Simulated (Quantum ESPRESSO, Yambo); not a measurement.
# Te2W (2H monolayer): G0W0 with Yambo, start to end, part 2 of 3

Wanted: ground state, empty states, screening and self-energy for Te2W (2H monolayer).

Quantum ESPRESSO 7.5 and Yambo 5.3.0; PBE and many-body steps on it, plane waves. Known limits of the many-body steps: not at the basis limit; no spin-orbit coupling.

So far. Step 2 (Ground state): The gap is direct, at (0.333, 0.333, 0.000). Step 3 (Bands along the symmetry lines): The gap is 1.052 eV, as in the run before at this level.

### 4. Empty states on the mesh, 6×6×1 mesh, 279 bands

Level of this step: DFT, PBE, plane waves, norm-conserving pseudopotentials (Quantum ESPRESSO).

The sums over transitions need many empty states on a uniform mesh; this step solves for them.

Input file pw.in:

```
&control
  calculation = 'nscf'
  prefix = 'x'
  outdir = 'o'
  pseudo_dir = 'pseudo'
/
&system
  ibrav = 0
  nat = 3
  ntyp = 2
  ecutwfc = 88.0
  nbnd = 279
  force_symmorphic = .true.
/
&electrons
  conv_thr = 1e-9
  electron_maxstep = 80
  diago_full_acc = .true.
  diago_thr_init = 5e-6
/
ATOMIC_SPECIES
  W 183.84 W.upf
  Te 127.6 Te.upf
CELL_PARAMETERS angstrom
  3.5631812421 -0.0000000000 0.0000000000
  -1.7815906210 3.0858054739 0.0000000000
  0.0000000000 0.0000000000 17.0000000000
ATOMIC_POSITIONS crystal
  W 0.3333333333 0.6666666667 0.5000000000
  Te 0.6666666667 0.3333333333 0.6068176499
  Te 0.6666666667 0.3333333333 0.3931823501
K_POINTS automatic
  6 6 1 0 0 0
```

Launch:

```sh
OMP_NUM_THREADS=1 mpirun -n 4 pw.x -nk 4 -in pw.in > pw.out
```

What it wrote:

```text
[banner, memory and clock lines left out]
Program PWSCF v.7.5 starts

     Atomic positions and unit cell read from directory:
     o/x.save/

     Message from routine setup:
     using ibrav=0 with symmetry is DISCOURAGED, use correct ibrav instead

     G-vector sticks info

     bravais-lattice index     =            0
     lattice parameter (alat)  =       6.7334  a.u.
     unit-cell volume          =    1261.3975 (a.u.)^3
     number of atoms/cell      =            3
     number of atomic types    =            2
     number of electrons       =        62.00
     number of Kohn-Sham states=          279
     kinetic-energy cutoff     =      88.0000  Ry
     charge density cutoff     =     352.0000  Ry
     Exchange-correlation= PBE
                           (   1   4   3   4   0   0   0)

     celldm(1)=   6.733437  celldm(2)=   0.000000  celldm(3)=   0.000000
     celldm(4)=   0.000000  celldm(5)=   0.000000  celldm(6)=   0.000000

     crystal axes: (cart. coord. in units of alat)
               a(1) = (   1.000000  -0.000000   0.000000 )
               a(2) = (  -0.500000   0.866025   0.000000 )
               a(3) = (   0.000000   0.000000   4.771017 )

     reciprocal axes: (cart. coord. in units 2 pi/alat)
               b(1) = (  1.000000  0.577350 -0.000000 )
               b(2) = (  0.000000  1.154701 -0.000000 )
               b(3) = ( -0.000000 -0.000000  0.209599 )
     Pseudo is Norm-conserving + core correction, Zval = 14.0
     Generated using ONCVPSP code by D. R. Hamann
     Using radial grid of 1396 points,  8 beta functions with:
     Pseudo is Norm-conserving + core correction, Zval = 24.0
     Generated using ONCVPSP code by D. R. Hamann
     Using radial grid of 1294 points,  8 beta functions with:
     W                14.00   183.84000     W ( 1.00)
     Te               24.00   127.60000     Te( 1.00)

     12 Sym. Ops. (no inversion) found

   Cartesian axes

     site n.     atom                  positions (alat units)
         1        W      tau(   1) = (  -0.0000000   0.5773503   2.3855087  )
         2        Te     tau(   2) = (   0.5000000   0.2886751   2.8951376  )
         3        Te     tau(   3) = (   0.5000000   0.2886751   1.8758799  )

     number of k points=     7
                       cart. coord. in units 2pi/alat
        k(    1) = (   0.0000000   0.0000000   0.0000000), wk =   0.0555556
        k(    2) = (   0.0000000   0.1924501   0.0000000), wk =   0.3333333
        k(    3) = (   0.0000000   0.3849002   0.0000000), wk =   0.3333333
        k(    4) = (   0.0000000  -0.5773503   0.0000000), wk =   0.1666667
        k(    5) = (   0.1666667   0.2886751   0.0000000), wk =   0.3333333
        k(    6) = (   0.1666667   0.4811252   0.0000000), wk =   0.6666667
        k(    7) = (   0.3333333   0.5773503   0.0000000), wk =   0.1111111

     Dense  grid:   140513 G-vectors     FFT dimensions: (  45,  45, 192)

     The potential is recalculated from file :
     o/x.save/charge-density

     Starting wfcs are   36 randomized atomic wfcs +  243 random wfcs

     Band Structure Calculation

     End of band structure calculation

          k = 0.0000 0.0000 0.0000 ( 17489 PWs)   bands (ev):

  -156.3915-156.3915-106.4379-106.4379-106.4379-106.4379-106.3765-106.3764
   -71.1047 -35.2972 -35.2812 -35.2812 -33.7290 -33.7290 -33.7190 -33.7190
   -33.6732 -33.6732 -33.6637 -33.6623 -33.6623 -33.6554 -10.0617  -8.9131
    -2.6471   0.9335   1.0931   1.0931   1.9904   1.9904   2.3958   5.9124
[...]
[... 23 further rows ...]
[...]
68.0932  68.4520  68.4520  68.6859  68.6860  68.7526  68.8865

          k = 0.0000 0.1925 0.0000 ( 17517 PWs)   bands (ev):

  -156.3915-156.3915-106.4380-106.4380-106.4380-106.4379-106.3765-106.3764
[...]
[... 23 further rows ...]
[...]
67.2237  67.2326  67.7138  67.8141  67.9107  68.2891  68.3964

          k = 0.0000 0.3849 0.0000 ( 17580 PWs)   bands (ev):

  -156.3915-156.3915-106.4381-106.4381-106.4380-106.4380-106.3765-106.3764
[...]
22.8952  22.9865  23.3474  23.4465  24.0132  24.4998  24.7969  25.0285
     [... 23 further rows ...]
    66.4730  66.7284  66.7998  66.9932  67.1484  67.4075  67.8067  67.9487
    68.5316  68.5766  68.7830  68.8890  69.2966  69.3621  69.4916

          k = 0.0000-0.5774 0.0000 ( 17584 PWs)   bands (ev):

     [... further k-points ...]

     highest occupied, lowest unoccupied level (ev):     2.9039    3.9555

     XML data file, pseudopotentials, collected wavefunctions
```

It took 3.4 min on 4 MPI ranks of Arm Neoverse V1, shared host; peak memory 2 GiB.

Numbers from this step:

| Item | Value |
| --- | --- |
| gap | 1.052 eV |
| k of the valence top | 0.3333, 0.3333, 0 |
| k of the conduction bottom | 0.3333, 0.3333, 0 |
| least direct gap | 1.052 eV |
| k points computed | 7 |
| lowest point of the top converged band, above the valence top | 65.4925 eV |

On this mesh the gap is 1.052 eV.

### 5. Conversion and set-up

This step: Yambo 5.3.0; conversion and set-up on PBE, plane waves, norm-conserving pseudopotentials.

The states are converted to the many-body program's format and the q mesh is built.

Launch:

```sh
(cd o/x.save; p2y > p2y.log; mv SAVE ../..); yambo > setup.log
```

What it wrote:

```text
 Yambo, version 5.3.0

 [02] CORE Variables Setup
 =========================

  [02.01] Unit cells
  ==================

  Cell kind             :  HCP
  Atoms in the cell     :  W  Te
  number of W  atoms    :  1
  number of Te atoms    :  2

  List of atomic masses
  Mass of W     :  183.8400
  Mass of Te    :  127.6000

  List of atomic coordinates    : [cc]
  W1       : -0.27368E-09   3.8876       16.063      order 1
  Te1       :   3.36672   1.94378  19.49423  order 2
  Te2       :   3.36672   1.94378  12.63112  order 3

  Alat factors          :   6.73344   5.83133  32.12534 [a.u.]
  Direct lattice volume :   1261.40    [a.u.]
  Direct lattice vectors:  A[ 1 ]  A[ 2 ]  A[ 3 ]
   A[ 1 ]:  1.000000 -0.000000  0.000000  [iru]
   6.733437 -0.000000  0.000000  [cc]
   A[ 2 ]: -0.500000  1.000000  0.000000  [iru]
  -3.366718  5.831327  0.000000  [cc]
   A[ 3 ]:  0.000000  0.000000  1.000000  [iru]
    0.00000   0.00000  32.12534  [cc]

  Recip. lattice volume :  0.196647 [a.u.]
  Recip. lattice vectors:  B[ 1 ]  B[ 2 ]  B[ 3 ]
   B[ 1 ]:  1.000000  0.500000  0.000000  [iku]
   0.933132  0.538744 -0.000000  [cc]
   B[ 2 ]:  0.000000  1.000000  0.000000  [iku]
   0.000000  1.077488 -0.000000  [cc]
   B[ 3 ]:  0.000000  0.000000  1.000000  [iku]
  -0.000000 -0.000000  0.195583  [cc]

  [02.02] Symmetries
  ==================

  Inversion symmetry    : yes
  Spatial inversion     : no
  Inversion index       :  13
  K-space Time-reversal : yes
  Magnetic symmetries   : no
  Time-reversal derived K-space symmetries:  13  24
  Group table correct   : yes
  Symmetries units      :  [cc]

   [S  1]:   1.0000       0.0000       0.0000     -0.94273E-16   1.0000       0.0000       0.0000       0.0000       1.0000
   [S  2]:  -1.0000       0.0000       0.0000      0.32407E-10   1.0000       0.0000       0.0000       0.0000      -1.0000
   [S  3]: -0.500000  0.866025  0.000000 -0.866025 -0.500000  0.000000  0.000000  0.000000  1.000000
[...]
[S  9]: -0.500000 -0.866025  0.000000  0.866025 -0.500000  0.000000  0.000000  0.000000 -1.000000
   [S 10]: -0.500000  0.866025  0.000000 -0.866025 -0.500000  0.000000  0.000000  0.000000 -1.000000
     [... 12 further rows ...]
   [S*23]: -0.500000 -0.866025 -0.000000 -0.866025  0.500000 -0.000000 -0.000000 -0.000000 -1.000000
   [S*24]: -0.500000  0.866025 -0.000000  0.866025  0.500000 -0.000000 -0.000000 -0.000000 -1.000000

  [02.03] Reciprocal space
  ========================

  nG shells         :   6380
  nG charge         :  140513
  nG WFs            :  21087
  nC WFs            :  17622
  G-vecs. in first 80 shells:  [ Number ]
     1    3    5    7    9   11   17   29   41
    43   55   67   69   81   83   95  107  109
   115  127  139  151  153  165  177  189  201
[...]
777   789   801   803   815   827   851   863
  ...
  Shell energy in first 80 shells:  [ mHa ]
[...]
K/Q-points units:
  rlu = crystal or reduced units; cc = cartesian coordinates; iku = interal k-units

  K [1]          [rlu]:  0.000000  0.000000  0.000000
         WF components:  17489
  K [2]          [rlu]:  0.000000  0.166667  0.000000
         WF components:  17517
  K [3]          [rlu]:  0.000000  0.333333  0.000000
         WF components:  17580
  K [4]          [rlu]:  0.000000 -0.500000  0.000000
         WF components:  17584
  K [5]          [rlu]:  0.166667  0.166667  0.000000
         WF components:  17576
  K [6]          [rlu]:  0.166667  0.333333  0.000000
         WF components:  17615
  K [7]          [rlu]:  0.333333  0.333333  0.000000
         WF components:  17622

  [02.05] Energies & Occupations
  ==============================

  [X] === General ===
  [X] Electronic Temperature                        :  0.000000  0.000000 [eV K]
  [X] Bosonic    Temperature                        :  0.000000  0.000000 [eV K]
  [X] Finite Temperature mode                       : no
  [X] El. density                                   :  0.33169E+24 [cm-3]
  [X] Fermi Level                                   :  2.903854 [eV]

  [X] === Gaps and Widths ===
  [X] Conduction Band Min                           :  1.051632 [eV]
  [X] Valence Band Max                              :  0.000000 [eV]
  [X] Filled Bands                                  :  31
  [X] Empty Bands                                   :   32  279
  [X] Direct Gap                                    :  1.051632 [eV]
  [X] Direct Gap localized at k                     :   7
  [X] Indirect Gap                                  :  1.051632 [eV]
  [X] Indirect Gap between kpts                     :   7   7
  [X] Last valence band width                       :  0.859828 [eV]
  [X] 1st conduction band width                     :  1.956923 [eV]

  E @ K [1]:  [eV]
  -159.2953 -159.2953 -109.3418 -109.3418 -109.3418 -109.3418 -109.2803 -109.2803
[...]
occ @ K [1]
[...]
E @ K [2]:  [eV]
[...]
occ @ K [2]
[...]
E @ K [3]:  [eV]
[...]
occ @ K [3]
[...]
E @ K [4]:  [eV]
[...]
occ @ K [4]
[...]
E @ K [5]:  [eV]
[...]
occ @ K [5]
[...]
E @ K [6]:  [eV]
[...]
occ @ K [6]
[...]
E @ K [7]:  [eV]
[...]
occ @ K [7]
[...]
0.000000  0.000000  0.000000  0.000000  0.000000  0.000000  0.000000  0.000000
   0.000000  0.000000  0.000000  0.000000  0.000000  0.000000  0.000000  0.000000

 [03] Transferred momenta grid and indexing
 ==========================================

 IBZ Q-points                                      :   7
 BZ  Q-points                                      :   36

 K/Q-points units:
 rlu = crystal or reduced units; cc = cartesian coordinates; iku = interal k-units

 Q [1]          [rlu]:  0.000000  0.000000  0.000000
 Q [2]          [rlu]: -0.18143E-16  0.16667       0.0000
 Q [3]          [rlu]: -0.36286E-16  0.33333       0.0000
 Q [4]          [rlu]:  0.54429E-16 -0.50000       0.0000
 Q [5]          [rlu]:  0.166667  0.166667  0.000000
 Q [6]          [rlu]:  0.166667  0.333333  0.000000
 Q [7]          [rlu]:  0.333333  0.333333  0.000000

  [03.01] X indexes
  =================

   [03.01.01] Sigma indexes
   ========================

 [06] Game Over & Game summary
```

[end of part 2 of 3]

[Paths, hosts, dates, memory and timing lines, banners, echoed tables and standing remarks are left out of the program output.]

[Logs are printed without paths, hosts, clocks, repeated set-up lines and the standing remarks that a program may print on its own settings, such as how far it seeks lower states.]

[Runs of the session that timed out or met a known fault of the program may be left out.]

[Hosts, paths, dates, database ids (printed as entryN), source tags and the programs' standing remarks are cut or masked in the printed files.]
